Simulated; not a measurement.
# Simulated STM of Rh(111)-(√3×√3)R30°-Ag surface alloy

Aim: Tersoff-Hamann images and vacuum spectra of Rh(111)-(√3×√3)R30°-Ag surface alloy.

Main program and level: unnamed code; plane-wave DFT, PBE-D3(BJ), built-in PAW, in the first sound run; inputs show where later runs differ.

Most raw output is cut from this account.

### Step 1. The starting structure

The cell holds 12 atoms: 11 Rh and 1 Ag. Cell: a = 4.654 Å, b = 4.654 Å, c = 23.930 Å, α = 90.0°, β = 90.0°, γ = 60.0°. Vacuum lies along c.

### Step 2. Relaxation

The structure is relaxed first, because levels and dipoles at a surface follow the positions of the outer atoms.

The input, input.yaml:

```yaml
crystal:
  lattice:
    - [4.6540305113, 0.0, 0.0]
    - [2.3270152556, 4.0305086528, 0.0]
    - [0.0, 0.0, 23.9297930688]
  atoms:
    - { symbol: Rh, position: [0.0, 0.0, 0.3552057461] }
    - { symbol: Rh, position: [0.33333333, 0.33333333, 0.3552057461] }
    - { symbol: Rh, position: [0.66666667, 0.66666667, 0.3552057461] }
    - { symbol: Rh, position: [0.0, 0.66666667, 0.446887735] }
    - { symbol: Rh, position: [0.33333333, 0.0, 0.446887735] }
    - { symbol: Rh, position: [0.66666667, 0.33333333, 0.446887735] }
    - { symbol: Rh, position: [0.0, 0.33333333, 0.5385697239] }
    - { symbol: Rh, position: [0.33333333, 0.66666667, 0.5385697239] }
    - { symbol: Rh, position: [0.66666667, 0.0, 0.5385697239] }
    - { symbol: Rh, position: [0.0, 0.0, 0.6302517128] }
    - { symbol: Rh, position: [0.33333333, 0.33333333, 0.6302517128] }
    - { symbol: Ag, position: [0.66666667, 0.66666667, 0.6447942539] }
kpoints:
  mp_grid: { grid: [7, 7, 1] }
hamiltonian:
  xc: pbe
  dispersion: d3bj
scf:
  occupations: { method: fermi_dirac, width: 0.1 }
  convergence: { dr2_threshold: 1.0e-08 }
efield:
  axis: 3
  dipole_correction: true
  ramp_position: 0.97
  ramp_width: 0.06
relax:
  f_tol: 0.015
  max_steps: 90
  constraints: [{ sites: [0, 1, 2, 3, 4, 5] }]
output:
  write_potential: true
  write_density: true
  volumetric_format: npy
```

The run is started by

```bash
dft run input.yaml --threads 4 --pin off --max-ram 6144MiB --backend cpu --events-out ev --progress --plain --runs-dir out
```

The job ended after 53 s (4 threads of Intel Xeon Platinum 8259CL at 2.50GHz (Skylake/Cascade Lake), shared host; peak memory 1.5 GiB; 3.1 min of CPU time).

Relaxation path:

| step | energy less that of the first step (eV) | largest force component (eV/Å) |
| --- | --- | --- |
| 1 | 0.0000 | 0.3135 |
| 2 | -0.0262 | 0.1713 |
| 3 | -0.0396 | 0.0451 |
| 4 | -0.0401 | 0.0190 |
| 5 | -0.0402 | 0.0061 |

The run keeps the 6 symmetry operations that it works with, so distortions that break them were not tested.

The atoms that moved most (Å):

| atom | dx | dy | dz | length |
| --- | --- | --- | --- | --- |
| Rh11 | 0.000 | 0.000 | -0.080 | 0.080 |
| Rh10 | 0.000 | 0.000 | -0.080 | 0.080 |
| Rh7 | -0.009 | 0.015 | -0.038 | 0.041 |
| Rh9 | -0.009 | -0.015 | -0.038 | 0.041 |
| Rh8 | 0.017 | 0.000 | -0.038 | 0.041 |
| Ag12 | 0.000 | 0.000 | 0.035 | 0.035 |

Numbers from this step:

```
energy at zero smearing        : -78023.2049 eV
work function, upper face      : 4.993 eV
work function, lower face      : 5.161 eV
dipole along the normal        : 0.01742 e·Å
step between the vacuum levels : -0.1681 eV
```

The relaxation took 5 steps and lowered the energy by 0.040 eV; the largest force on the free atoms ends at 0.0061 eV/Å.

The work function of the upper face is 4.99 eV.

### Step 3. Images and spectra

This step: plane-wave DFT, PBE-D3(BJ), built-in PAW; Tersoff-Hamann images.

In the Tersoff-Hamann model the current follows the density of the states between the Fermi level and the bias, at the tip's place. That density is a faint tail, so the mesh is dense, empty bands are added and converged tightly, and narrow windows give the spectrum.

The input, input.yaml:

```yaml
crystal:
  lattice:
    - [4.6540305113, 0.0, 0.0]
    - [2.3270152556, 4.0305086528, 0.0]
    - [0.0, 0.0, 23.9297930688]
  atoms:
    - { symbol: Rh, position: [0.0, 0.0, 0.3552057461] }
    - { symbol: Rh, position: [0.3333333333, 0.3333333333, 0.3552057461] }
    - { symbol: Rh, position: [0.6666666667, 0.6666666667, 0.3552057461] }
    - { symbol: Rh, position: [1.7e-09, 0.6666666667, 0.446887735] }
    - { symbol: Rh, position: [0.3333333317, 1.7e-09, 0.446887735] }
    - { symbol: Rh, position: [0.6666666667, 0.3333333317, 0.446887735] }
    - { symbol: Rh, position: [-0.0037083504, 0.3370416837, 0.5370008978] }
    - { symbol: Rh, position: [0.3370416837, 0.6666666667, 0.5370008978] }
    - { symbol: Rh, position: [0.6666666667, -0.0037083504, 0.5370008978] }
    - { symbol: Rh, position: [0.0, 0.0, 0.6269028811] }
    - { symbol: Rh, position: [0.3333333333, 0.3333333333, 0.6269028811] }
    - { symbol: Ag, position: [0.6666666667, 0.6666666667, 0.646265248] }
kpoints:
  mp_grid: { grid: [18, 18, 1] }
hamiltonian:
  xc: pbe
  dispersion: d3bj
scf:
  occupations: { method: fermi_dirac, width: 0.05 }
  convergence: { dr2_threshold: 1.0e-09 }
  n_extra_bands: 25
efield:
  axis: 3
  dipole_correction: true
  ramp_position: 0.97
  ramp_width: 0.06
output:
  band_densities:
    - { e_range: [-0.3, 0] }
    - { e_range: [-1.0, 0] }
    - { e_range: [-2.0, 0] }
    - { e_range: [0, 0.3] }
    - { e_range: [0, 1.0] }
    - { e_range: [0, 2.0] }
    - { e_range: [-2.0, -1.8] }
    - { e_range: [-1.8, -1.6] }
    - { e_range: [-1.6, -1.4] }
    - { e_range: [-1.4, -1.2] }
    - { e_range: [-1.2, -1.0] }
    - { e_range: [-1.0, -0.8] }
    - { e_range: [-0.8, -0.6] }
    - { e_range: [-0.6, -0.4] }
    - { e_range: [-0.4, -0.2] }
    - { e_range: [-0.2, 0.0] }
    - { e_range: [0.0, 0.2] }
    - { e_range: [0.2, 0.4] }
    - { e_range: [0.4, 0.6] }
    - { e_range: [0.6, 0.8] }
    - { e_range: [0.8, 1.0] }
    - { e_range: [1.0, 1.2] }
    - { e_range: [1.2, 1.4] }
    - { e_range: [1.4, 1.6] }
    - { e_range: [1.6, 1.8] }
    - { e_range: [1.8, 2.0] }
  band_residual_tolerance: 0.0001
  dos: { projected: true, e_range: [-5, 4] }
  write_potential: true
  write_density: true
  volumetric_format: npy
```

It took 85 s on 4 threads; peak memory 2.8 GiB; 5.3 min of CPU time.

Numbers from this step:

| Property | Result |
| --- | --- |
| energy at zero smearing | -78023.2103 eV |
| work function, upper face | 4.989 eV |
| work function, lower face | 5.166 eV |
| dipole along the normal | 0.01837 e·Å |
| decay constant at -0.3 V | 1.177 Å⁻¹ |
| decay constant at -1 V | 1.226 Å⁻¹ |
| decay constant at -2 V | 1.267 Å⁻¹ |
| decay constant at +0.3 V | 1.140 Å⁻¹ |
| decay constant at +1 V | 1.104 Å⁻¹ |
| decay constant at +2 V | 1.038 Å⁻¹ |
| step between the vacuum levels | -0.1773 eV |

Tip height over the top atom over a1 and a2. Constant current at the density 2.466e-04 e/Å^3, sample bias +0.3 V.

Ten even steps from '0' (2.45 Å) to '9' (2.58 Å):
```
9975311111000257
7775311111100135
4554211122221113
2332100123432111
1121100023443211
1122100012444211
1234321011233211
1246654211122211
0257887521111100
0147999742111100
0025899863111110
1113689864212332
4212467753223455
7532234542113577
9753112221012579
9974211110001479
```
Columns: a1 from 0 to 0.938; rows upwards: a2 from 0 to 0.938.

Tip height over the top atom over a1 and a2. Constant current at the density 8.623e-06 e/Å^3, sample bias +0.3 V.

Ten even steps from '0' (3.995 Å) to '9' (4.010 Å):
```
9975311111000257
7765321222200135
4544211234322123
2222100234443211
1121000024554321
1122100023454421
1233321012444321
1245554211233221
0247876421122200
0146999742111100
0025799853111210
1013589753212332
4212357653222455
6422234442112577
9752112221002479
9974211110001469
```
Columns: a1 from 0 to 0.938; rows upwards: a2 from 0 to 0.938.

Tip height over the top atom over a1 and a2. Constant current at the density 8.832e-05 e/Å^3, sample bias +2 V.

Values in Å, 16 rows by 16 columns:
```
3.986 3.986 3.987 3.990 3.994 3.999 4.005 4.010 4.013 4.013 4.011 4.006 4.000 3.994 3.990 3.987
3.987 3.986 3.987 3.990 3.995 4.002 4.009 4.016 4.021 4.022 4.021 4.016 4.009 4.002 3.995 3.990
3.989 3.986 3.986 3.989 3.994 4.002 4.011 4.019 4.026 4.030 4.030 4.026 4.019 4.011 4.002 3.994
3.992 3.987 3.986 3.988 3.992 4.000 4.009 4.019 4.028 4.034 4.036 4.034 4.028 4.019 4.009 3.999
3.996 3.989 3.986 3.986 3.990 3.997 4.006 4.016 4.026 4.034 4.038 4.038 4.034 4.026 4.016 4.005
4.000 3.992 3.987 3.986 3.988 3.993 4.001 4.011 4.021 4.030 4.036 4.038 4.036 4.030 4.021 4.010
4.003 3.995 3.989 3.986 3.986 3.989 3.995 4.004 4.013 4.022 4.030 4.034 4.034 4.030 4.022 4.013
4.005 3.997 3.991 3.987 3.986 3.987 3.991 3.997 4.005 4.013 4.021 4.026 4.028 4.026 4.021 4.013
4.004 3.997 3.992 3.988 3.986 3.986 3.988 3.992 3.997 4.003 4.010 4.016 4.019 4.019 4.016 4.011
4.001 3.995 3.991 3.988 3.986 3.985 3.986 3.988 3.991 3.995 4.000 4.005 4.009 4.011 4.009 4.006
3.997 3.993 3.989 3.987 3.986 3.985 3.985 3.986 3.987 3.989 3.992 3.996 3.999 4.002 4.002 4.000
3.992 3.990 3.988 3.986 3.986 3.986 3.986 3.986 3.986 3.986 3.987 3.989 3.992 3.994 3.995 3.994
3.989 3.988 3.986 3.986 3.986 3.987 3.988 3.988 3.987 3.986 3.986 3.986 3.987 3.989 3.990 3.990
3.987 3.986 3.986 3.986 3.987 3.989 3.991 3.992 3.991 3.989 3.988 3.986 3.986 3.986 3.987 3.987
3.986 3.986 3.986 3.987 3.989 3.992 3.995 3.997 3.997 3.995 3.993 3.990 3.988 3.986 3.986 3.986
3.985 3.986 3.987 3.989 3.992 3.996 4.000 4.003 4.005 4.004 4.001 3.997 3.992 3.989 3.987 3.986
```
Columns: a1 from 0 to 0.938; rows upwards: a2 from 0 to 0.938.

Tip height over the top atom over a1 and a2. Constant current at the density 2.569e-05 e/Å^3, sample bias -2 V.

Ten even steps from '0' (3.96 Å) to '9' (4.08 Å):
```
0001234555543210
0001235677765321
1001235688886532
1101235689998653
2100124689999864
3210123578999875
4210012457899875
4210001245788875
4210000124566665
3210000012345554
2210000001223333
2110000000111222
1100000000001111
0000111111100000
0001122222211000
0001123444322100
```
Columns: a1 from 0 to 0.938; rows upwards: a2 from 0 to 0.938.

Density over a1 and a2. Constant height 4 Å over the top atom, sample bias -2 V.

Ten even steps from '0' (2.33 × 1e-5 e/Å³) to '9' (3.16 × 1e-5 e/Å³):
```
0001123455442110
0001234566654321
0000134678876431
1000124689998642
2100124579999753
3100013468999864
3210012356899865
3210001235678765
3210000123456654
3210000012334444
2110000001122332
1100000000011121
0000000000000011
0000011111000000
0000112222110000
0000123333321000
```
Columns: a1 from 0 to 0.938; rows upwards: a2 from 0 to 0.938.

Table of local density of states 4 A over the top atom by energy, zero at the Fermi level; values in e/(Å³ eV):

| energy (eV) | mean over the cell | over Ag (atom 12) | over Rh (atom 10) |
| --- | --- | --- | --- |
| -1.90 | 6.5e-6 | 1.1e-5 | 4.3e-6 |
| -1.70 | 3.8e-6 | 7.4e-6 | 2.0e-6 |
| -1.50 | 9.4e-6 | 1.4e-5 | 7.5e-6 |
| -1.30 | 8.5e-6 | 1.4e-5 | 6.3e-6 |
| -1.10 | 9.2e-6 | 1.5e-5 | 6.9e-6 |
| -0.90 | 1.2e-5 | 1.4e-5 | 1.1e-5 |
| -0.70 | 2.1e-5 | 2.3e-5 | 2.1e-5 |
| -0.50 | 1.8e-5 | 1.9e-5 | 1.8e-5 |
| -0.30 | 1.9e-5 | 2.1e-5 | 1.8e-5 |
| -0.10 | 2.1e-5 | 2.2e-5 | 2.2e-5 |
| 0.10 | 1.7e-5 | 1.6e-5 | 1.8e-5 |
| 0.30 | 4.1e-5 | 4.3e-5 | 4.1e-5 |
| 0.50 | 3.2e-5 | 3.3e-5 | 3.2e-5 |
| 0.70 | 2.3e-5 | 2.4e-5 | 2.3e-5 |
| 0.90 | 4.2e-5 | 4.7e-5 | 4.0e-5 |
| 1.10 | 2.8e-5 | 3.1e-5 | 2.8e-5 |
| 1.30 | 6.8e-5 | 7.6e-5 | 6.5e-5 |
| 1.50 | 3.1e-5 | 3.7e-5 | 2.9e-5 |
| 1.70 | 1.1e-4 | 1.2e-4 | 1.0e-4 |
| 1.90 | 5.2e-5 | 5.4e-5 | 5.2e-5 |

States from -1 to 0 eV. The planar mean of the window's density by height over the top atom:

| height over the top atom (Å) | planar mean of the window's density (e/Å³) |
| --- | --- |
| 1.50 | 0.00646 |
| 1.75 | 0.00373 |
| 2.00 | 0.00212 |
| 2.25 | 0.00120 |
| 2.50 | 6.7e-4 |
| 2.75 | 3.7e-4 |
| 3.00 | 2.1e-4 |
| 3.25 | 1.1e-4 |
| 3.50 | 6.2e-5 |
| 3.75 | 3.4e-5 |
| 4.00 | 1.8e-5 |
| 4.25 | 9.8e-6 |
| 4.50 | 5.3e-6 |
| 4.75 | 2.8e-6 |
| 5.00 | 1.5e-6 |
| 5.25 | 8.2e-7 |
| 5.50 | 4.4e-7 |
| 5.75 | 2.4e-7 |
| 6.00 | 1.3e-7 |
| 6.25 | 6.9e-8 |
| 6.50 | 3.7e-8 |
| 6.75 | 2.0e-8 |

Projected DOS per atom over height of the atomic layer and energy from the Fermi level. Layers: Rh3 Rh3 Rh3 Rh2 Ag from below.

Values in states/eV, 22 rows by 5 columns, each cell a mean:
```
0.17 0.19 0.18 0.15 0.12
0.19 0.20 0.20 0.17 0.16
0.21 0.19 0.19 0.21 0.17
0.24 0.20 0.22 0.25 0.17
0.25 0.21 0.22 0.26 0.18
0.28 0.22 0.25 0.29 0.20
0.29 0.22 0.25 0.29 0.18
0.82 0.67 0.66 0.49 0.17
1.68 1.90 1.88 1.49 0.25
1.80 1.83 1.63 2.14 0.31
1.72 1.11 1.26 1.69 0.30
2.15 1.30 1.41 2.13 0.41
1.67 1.09 1.42 1.27 0.46
1.83 1.17 1.46 2.47 0.85
1.85 1.09 0.99 2.68 1.00
2.50 1.52 1.59 2.79 1.39
1.89 1.96 1.85 1.78 1.22
1.47 1.85 1.59 0.86 1.67
1.00 1.13 1.50 1.06 1.60
1.28 1.12 1.38 0.70 3.12
1.31 1.29 1.15 1.01 6.63
1.29 1.72 1.39 1.24 3.80
```
Columns: height of the atomic layer (Å) from 8.5 to 15.5 (not evenly spaced); rows upwards: energy from the Fermi level (eV) from -4.97 to 3.92.

Band density in the ca plane at fractional y = 0.667, with atoms of Rh and Ag within 0.2 Å of it.

Ten steps, logarithmic in the rise over the least value, from '0' (0.00 Å⁻³) to '9' (0.35 Å⁻³), each cell a mean:
```
12222125889741111110111111100000000000000000
23455323567631112210012321100000000000000000
35787641234311111210025532100000000000000000
47999952011100111110146643100000000000000000
46889851011100122210136642100000000000000000
24567531122112455431024421100000000000000000
22333210121113687742111111100000000000000000
12221100111014688642111111100000000000000000
11121111222114788631111111100000000000000000
12222112555312566521111111100000000000000000
11222124787741233211111111100000000000000000
11111125799751011100111111100000000000000000
```
Columns run along c (16.0 Å, from fractional 0.30 to 0.97 of the cell), rows up along a (4.7 Å). Atoms in or near the plane, at fractional coordinates: Rh at (0.36, 0.67), Rh at (0.45, 0.00), Rh at (0.54, 0.34), Ag at (0.65, 0.67).

Band density in the ca plane at fractional y = 0.667, with atoms of Rh and Ag within 0.2 Å of it.

Ten steps, logarithmic in the rise over the least value, from '0' (0.0 Å⁻³) to '9' (1.1 Å⁻³), each cell a mean:
```
22222224789742122211111221100000000000000000
24555433467632222211112222100000000000000000
36887742234321222210135543210000000000000000
46899852011100112210256653210000000000000000
46889852112111222210146643210000000000000000
34667641122113555431123432110000000000000000
23334321122124887742111221100000000000000000
22222211111114799642112221100000000000000000
22222211222125889741122221100000000000000000
22322212454323567631121221100000000000000000
22222224787631233311222221100000000000000000
12221125798741111111222221100000000000000000
```
Columns run along c (16.0 Å, from fractional 0.30 to 0.97 of the cell), rows up along a (4.7 Å). Atoms in or near the plane, at fractional coordinates: Rh at (0.36, 0.67), Rh at (0.45, 0.00), Rh at (0.54, 0.34), Ag at (0.65, 0.67).

Band density in the ca plane at fractional y = 0.667, with atoms of Rh and Ag within 0.2 Å of it.

Ten steps, logarithmic in the rise over the least value, from '0' (0.0 Å⁻³) to '9' (2.0 Å⁻³), each cell a mean:
```
22333224689742222211122222100000000000000000
24565433467632233221123332110000000000000000
35888742234321233211246653210000000000000000
46899852112111222211367765310000000000000000
36899852122211233211357764210000000000000000
35677642223223565431125543210000000000000000
23444321222224787742112222100000000000000000
22332211122125799752222221100000000000000000
22332211222125889742233322100000000000000000
23333223454324567632233322100000000000000000
23333224787532233312333322100000000000000000
22222225798742112111223221100000000000000000
```
Columns run along c (16.0 Å, from fractional 0.30 to 0.97 of the cell), rows up along a (4.7 Å). Atoms in or near the plane, at fractional coordinates: Rh at (0.36, 0.67), Rh at (0.45, 0.00), Rh at (0.54, 0.34), Ag at (0.65, 0.67).

By hand: a state at energy E under a flat barrier decays with κ = 0.512 √(barrier in eV) Å⁻¹. For the window at +0.3 V the mean barrier is 4.99 − (+0.15) = 4.84 eV, so κ = 1.13 Å⁻¹ for states at the zone centre; the fit gives 1.14 Å⁻¹. The two agree.

Over the biases and setpoints the corrugation runs from 0.012 to 0.25 Å.

### Step 4. The same run with other settings

A run with a changed input: it repeats the earlier run that gave the images with kpoints.mp_grid.grid from [18, 18, 1] to [4, 4, 1]; its output block differs too.

input.yaml, the sections that differ from step 3:

```yaml
kpoints:
  mp_grid: { grid: [4, 4, 1] }
output:
  band_densities: [{ e_range: [-1.0, 0] }, { e_range: [0, 1.0] }]
  write_potential: true
  write_density: true
  volumetric_format: npy
# crystal, hamiltonian, scf, efield: as in step 3
```

Wall time 9.9 s (4 threads); peak memory 1.2 GiB; 30 s of CPU time.

| quantity | this run | earlier run | difference |
| --- | --- | --- | --- |
| work function, upper face (eV) | 5.008 | 4.989 | 0.019 |
| work function, lower face (eV) | 5.140 | 5.166 | -0.027 |
| dipole along the normal (e·Å) | 0.01363 | 0.01837 | -0.0047 |
| decay constant at -1 V (Å⁻¹) | 1.204 | 1.226 | -0.022 |
| corrugation at -1 V, setpoint from 2.5 Å (Å) | 0.1663 | 0.1258 | 0.041 |
| decay constant at +1 V (Å⁻¹) | 1.070 | 1.104 | -0.034 |
| corrugation at +1 V, setpoint from 2.5 Å (Å) | 0.1063 | 0.09694 | 0.0094 |

What moves beyond 0.01 in its unit (for the dipole 0.5 % and 5e-5 e·Å, for corrugations under 0.1 Å a tenth of their size): dipole along the normal (-0.00474 e·Å), corrugation at -1 V, setpoint from 2.5 Å (+0.0405 Å), decay constant at +1 V (-0.0336 Å⁻¹), work function, lower face (-0.0266 eV) and decay constant at -1 V (-0.0223 Å⁻¹), among others.

The change shows in the results, which are not taken further.

[end of part 1 of 2]

[Logs are printed without paths, hosts, clocks, repeated set-up lines and the standing remarks that a program may print on its own settings, such as how far it seeks lower states.]

[Hosts, paths, dates, database ids (printed as entryN), source tags and the programs' standing remarks are cut or masked in the printed files.]
